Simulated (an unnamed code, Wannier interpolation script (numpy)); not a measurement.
# 1T PtTe2 monolayer: intrinsic spin Hall effect

Wanted: a Wannier model of 1T PtTe2 monolayer with spin–orbit coupling and its spin Hall conductivity.

Calculated with the unnamed code; PBE, plane waves, spinors with spin–orbit coupling; Wannier interpolation.

Report form: the programs' logs are mostly left out.

### Step 1. Starting point

The cell holds 3 atoms: 1 Pt and 2 Te. Its edges and angles: a = 3.759 Å, b = 3.759 Å, c = 16.160 Å, α = 90.0°, β = 90.0°, γ = 120.0°. own sheet built from covalent radii, 13 A of vacuum; start for a relaxation. Vacuum lies along c.

 

### Step 2. Coarse relaxation

The built sheet is only a guess, so atoms and in-plane cell are relaxed first, cheaply: no spin–orbit coupling and a coarse mesh. The height of the cell is held.

File input.yaml:

```yaml
crystal:
  lattice:
    - [3.75928, 0.0, 0.0]
    - [-1.87964, 3.255632, 0.0]
    - [0.0, 0.0, 16.16]
  atoms:
    - { symbol: Pt, position: [0.0, 0.0, 0.5] }
    - { symbol: Te, position: [0.33333333, 0.66666667, 0.59783434] }
    - { symbol: Te, position: [0.66666667, 0.33333333, 0.40216566] }
kpoints:
  mp_grid: { grid: [5, 5, 1] }
scf:
  occupations: { method: fermi_dirac, width: 0.05 }
  max_iter: 100
hamiltonian:
  xc: pbe
relax:
  adjacent_minimum: "off"
  f_tol: 0.05
  max_steps: 40
  cell: { fix: [c, alpha, beta] }
```

Run with:

```bash
$ dft run input.yaml --threads 4 --pin off --max-ram 10240MiB --backend cpu --events-out ev --progress --plain --runs-dir out
```

Elapsed: 3.6 s, on 4 threads of Arm Neoverse V2, shared host; peak memory 0.49 GiB; 10 s of CPU time.

The steps of the relaxation:

```tsv
step	energy less that of the first step (eV)	largest force component (eV/Å)	pressure (GPa)	volume (Å³)
1	0.0000	0.2529	1.60	197.78
2	-0.3053	0.0401	0.74	217.56
3	-0.3293	0.0816	-0.52	232.35
4	-0.3388	0.1199	0.17	227.44
5	-0.3402	0.0100	0.01	227.23
6*	-0.3429	0.0096	0.02	227.23
```

Relaxation steps marked * repeat the geometry before them on a plane-wave basis chosen anew for their cell, so energy and pressure can jump there.

The run keeps the 12 symmetry operations that it works with, so distortions that break them were not tested.

```tsv
cell as run	before	after	change
a (Å)	3.759	4.029	+7.2 %
b (Å)	3.759	4.029	+7.2 %
```

The atoms that moved most (Å, along periodic axes as changes of fractional coordinates times the final cell, across vacuum about the mean position):

```tsv
atom	dx	dy	dz	length
Te2	0.000	0.000	-0.194	0.194
Te3	0.000	0.000	0.194	0.194
```

Final coordinates:

```cif
data_structure
_symmetry_space_group_name_H-M 'P 1'
_symmetry_Int_Tables_number 1
_cell_length_a 4.0295
_cell_length_b 4.0295
_cell_length_c 16.1600
_cell_angle_alpha 90.000
_cell_angle_beta 90.000
_cell_angle_gamma 120.000
_cell_volume 227.23
loop_
_atom_site_label
_atom_site_type_symbol
_atom_site_fract_x
_atom_site_fract_y
_atom_site_fract_z
_atom_site_occupancy
Pt1 Pt 0.00000 0.00000 0.50000 1
Te2 Te 0.33333 0.66667 0.58580 1
Te3 Te 0.66667 0.33333 0.41420 1
```

### Step 3. Relaxation

A finer mesh and a tighter force limit carry the relaxation on; a new start also renews the basis for the changed cell.

File input.yaml:

```yaml
crystal:
  lattice:
    - [4.0294582264, 0.0, 0.0]
    - [-2.0147291132, 3.4896131875, 0.0]
    - [0.0, 0.0, 16.16]
  atoms:
    - { symbol: Pt, position: [0.0, 0.0, 0.5] }
    - { symbol: Te, position: [0.3333333333, 0.6666666667, 0.5857990471] }
    - { symbol: Te, position: [0.6666666667, 0.3333333333, 0.4142009529] }
kpoints:
  mp_grid: { grid: [7, 7, 1] }
scf:
  occupations: { method: fermi_dirac, width: 0.05 }
  max_iter: 100
hamiltonian:
  xc: pbe
relax:
  adjacent_minimum: "off"
  f_tol: 0.01
  max_steps: 60
  cell: { fix: [c, alpha, beta] }
```

Run time: 2 s. Hardware: 4 threads; peak memory 0.52 GiB.

The steps of the relaxation:

```tsv
step	energy less that of the first step (eV)	largest force component (eV/Å)	pressure (GPa)	volume (Å³)
1	0.0000	0.0018	-0.05	227.23
2	-0.0002	0.0070	0.01	226.26
3*	-0.0001	0.0070	0.01	226.26
```

Relaxation steps marked * repeat the geometry before them on a plane-wave basis chosen anew for their cell, so energy and pressure can jump there.

Forces are held to the 12 operations that the run works with; a distortion that breaks them can't arise in this run.

```tsv
cell as run	before	after	change
a (Å)	4.029	4.021	-0.2 %
b (Å)	4.029	4.021	-0.2 %
```

The relaxed structure:

```
Pt Te
1.0
     4.02083    0.00000    0.00000
    -2.01041    3.48214    0.00000
     0.00000    0.00000   16.16000
Pt Te
1 2
Direct
  0.00000 0.00000 0.50000
  0.33333 0.66667 0.58611
  0.66667 0.33333 0.41389
```

The relaxations use PAW potentials, the runs below norm-conserving ones.

### Step 4. The state with spin–orbit coupling

Without spin–orbit coupling the spin Hall conductivity of a non-magnetic crystal vanishes, so the run uses two-component states. It also sets the energy scale for the windows of the Wannier step. A path through the zone is solved too, as a test for the model.

File input.yaml:

```yaml
crystal:
  lattice:
    - [4.0208283308, 0.0, 0.0]
    - [-2.0104141654, 3.4821394787, 0.0]
    - [0.0, 0.0, 16.16]
  atoms:
    - { symbol: Pt, position: [0.0, 0.0, 0.5] }
    - { symbol: Te, position: [0.3333333333, 0.6666666667, 0.5861069047] }
    - { symbol: Te, position: [0.6666666667, 0.3333333333, 0.4138930953] }
kpoints:
  mp_grid: { grid: [6, 6, 1] }
  band_path:
    path:
      - [0.0, 0.0, 0.0]
      - [0.5, 0.0, 0.0]
      - [0.3333333333, 0.3333333333, 0.0]
      - [0.0, 0.0, 0.0]
    npoints: 15
scf:
  occupations: { method: fermi_dirac, width: 0.05 }
  n_extra_bands: 8
  max_iter: 120
hamiltonian:
  xc: pbe
  pseudopotentials: { kind: nc_fr }
magnetization:
  noncollinear: true
  spin_orbit: true
basis:
  ecutwfc: 910.0
output:
  write_bands: true
  eigenvalues: true
checkpoint:
  write: ck
```

The job ended after 65 s (4 threads; peak memory 3 GiB).

Read from the output:

```
Fermi energy                      : 1.805 eV
gap, the smaller of mesh and path : 0.379 eV
```

The run, held to time reversal, converged; its Fermi energy lies at 1.80 eV on this program's zero.

The cutoff lies under the one recommended for these potentials, to save time; total energies need not be converged at it.

### Step 5. Topological invariants

The run restarts from the converged density, follows the filled states over planes of the zone, and reads parities where the symmetry of the state allows it.

input.yaml, the sections that differ from step 4:

```yaml
kpoints:
  mp_grid: { grid: [6, 6, 1] }
checkpoint:
  read: ck
output:
  topological_invariants: true
# crystal, scf, hamiltonian, magnetization, basis: as in step 4
```

The job ended after 49 s (4 threads; peak memory 2.2 GiB).

Planes of the zone:

```tsv
normal	place	result
b3	centre	ν = 0
```

Odd-parity filled bands at the time-reversal-invariant points:

```tsv
k	odd bands
(0.0, 0.0, 0.0)	24
(0.0, 0.5, 0.0)	24
(0.5, 0.0, 0.0)	24
(0.5, 0.5, 0.0)	24
```

The Z₂ index is 0: no edge states are protected by time reversal.

### Step 6. Wannier functions

Hall sums need up to millions of k-points, far too many to solve directly. Wannier functions carry the Hamiltonian from a coarse mesh to any point. States in the frozen window are kept exactly on the mesh, and the wide outer window gives the s and p orbitals states to project on.

Trial orbitals: Pt 6s, Pt 5d, Te 5s and Te 5p (28 spinor functions). The windows are counted from 1.76 eV, midway between the highest filled and the lowest empty state of the run before: outer to 10.0 eV above it, frozen to 2.2 eV.

Changes to input.yaml since step 5:

```diff
@@ -25,3 +25,12 @@
   read: ck
+  post_process_only: true
 output:
-  topological_invariants: true
+  wannier:
+    kmesh: [4, 4, 1]
+    projections:
+      - { species: Pt, l: s, shell: 6 }
+      - { species: Pt, l: d, shell: 5 }
+      - { species: Te, l: s, shell: 5 }
+      - { species: Te, l: p, shell: 5 }
+    seedname: w
+    disentanglement: { window: [-11.75, 11.76], frozen_window: [-11.75, 3.99] }
```

The job ended after 1.8 min (4 threads; peak memory 2.9 GiB; 7.2 min of CPU time).

The run warns that some states missed the solver's threshold; the test on the path below shows whether that reached the model.

The run wrote the overlaps, projections and energies for the next step.

### Step 7. Sums over the zone

Now the model is summed over the zone. Several meshes show the convergence; the finer ones use the symmetry of the state to skip equivalent points.

A script picks the subspace from the projections, lowers the spread by a short descent, and takes spin and orbital operators from the orthonormalised projections. Pairs of states closer than 0.02 eV are damped in the spin and orbital sums (the key broadening serves the optics alone). Meshes are rounded to multiples of the Wannier mesh, and the results are averaged over the point group, which imposes its zeros and equalities. The tops of the windows are set anew from the energies on the Wannier mesh. The cell holds 16.2 Å along the normal, vacuum included. Logs give S/cm of that cell; tables and results give the sheet's conductance, and components with a current or field along the normal have no meaning.

File berry.in:

```
seed = w
model = projections
fermi_energy = 1.75834
temperature = 100
threads = 4
meshes = 48 48 1  100 100 1  152 152 1
reduce_mesh = true
outer_window = -11.75 11.07
frozen_window = -11.75 4.24
subspace_iterations = 15
spread_steps = 150
start = atomic
broadening = 0.2
bands_file = bands.tsv
path = 0 0 0  0.5 -0 -0  0.33333333 0.33333333 -0  0 0 0
check_window = 1.69
```

Run with:

```bash
$ python berry.py berry.in
```

Run time: 3.7 s. Hardware: 4 threads; peak memory 0.12 GiB; 9.5 s of CPU time.

The model misses the run's bands near the Fermi energy by more than 50 meV r.m.s. or 400 meV, so its sums are not taken as properties.

Numbers from this step:

```yaml
least_singular_value_of_the_projections: 0.4258
miss_along_the_path_near_the_fermi_energy_r_m_s: 0.06542 eV
miss_along_the_path_near_the_fermi_energy_largest: 0.2032 eV
```

### Step 8. A variant

This run tests a mistake that is easy to make.

File berry.in:

```
seed = w
model = projections
fermi_energy = 1.75834
temperature = 100
threads = 4
meshes = 48 48 1  100 100 1
reduce_mesh = true
outer_window = -11.75 11.07
subspace_iterations = 15
spread_steps = 150
start = atomic
broadening = 0.2
frozen_window = -11.75 7.08
bands_file = bands.tsv
path = 0 0 0  0.5 -0 -0  0.33333333 0.33333333 -0  0 0 0
check_window = 1.69
```

Run with:

```bash
$ python berry.py berry.in
```

Elapsed: 0.54 s, on 4 threads; peak memory 0.12 GiB.

The run ended with an error.

The program's message: “Error: more frozen states than functions at some k-point”

The change that led to it: frozen_window = "-11.75 7.08".

Every frozen state needs a function of its own, and at some k-point this window holds more states than there are functions. The top of the frozen window has to come down.

### Step 9. A variant

Changes to input.yaml since step 6:

```diff
@@ -35,2 +35,10 @@
     seedname: w
-    disentanglement: { window: [-11.75, 11.76], frozen_window: [-11.75, 3.99] }
+    disentanglement:
+      window: [-11.75, 11.76]
+      frozen_window: [-11.75, 10.76]
+      conv_tol: 1.0e-07
+      mix: 1.0
+    minimise: true
+    conv_tol: 1.0e-05
+    max_iter: 1500
+    write_tb: true
```

Run with:

```bash
$ dft run input.yaml --threads 4 --pin off --max-ram 10240MiB --backend cpu --events-out ev --progress --plain --runs-dir out
```

The job ended after 1.8 min (4 threads; peak memory 2.9 GiB).

The run ended with an error.

The program's message: “Error: <dir> frozen window holds 46 > num_wann = 28 bands at ik = 0 (ik counts from 0, the k-points of the .win, .mmn and .eig files from 1)”

The fault put into the input: frozen window far too high.

Every frozen state needs a function of its own; a window this high holds far more states than there are functions. It has to end a few eV above the Fermi energy.

### Step 10. Results

```
Hall conductivities : none obtained
```

No Hall value is taken from this chain: the model missed its limits, as told above.

[Logs and program files are shortened in this print: banners, set-up blocks, solver, clock and traceback lines can be left out without a mark of their own.]

[Logs are printed without paths, hosts, clocks, repeated set-up lines and the standing remarks that a program may print on its own settings, such as how far it seeks lower states.]

[Hosts, paths, dates, database ids (printed as entryN), source tags and the programs' standing remarks are cut or masked in the printed files.]

[Where a cell is said to come from a database of computed structures, the database is the Materials Project.]

[Lattice constants of own cells that a recipe calls measured were typed without a cited source.]
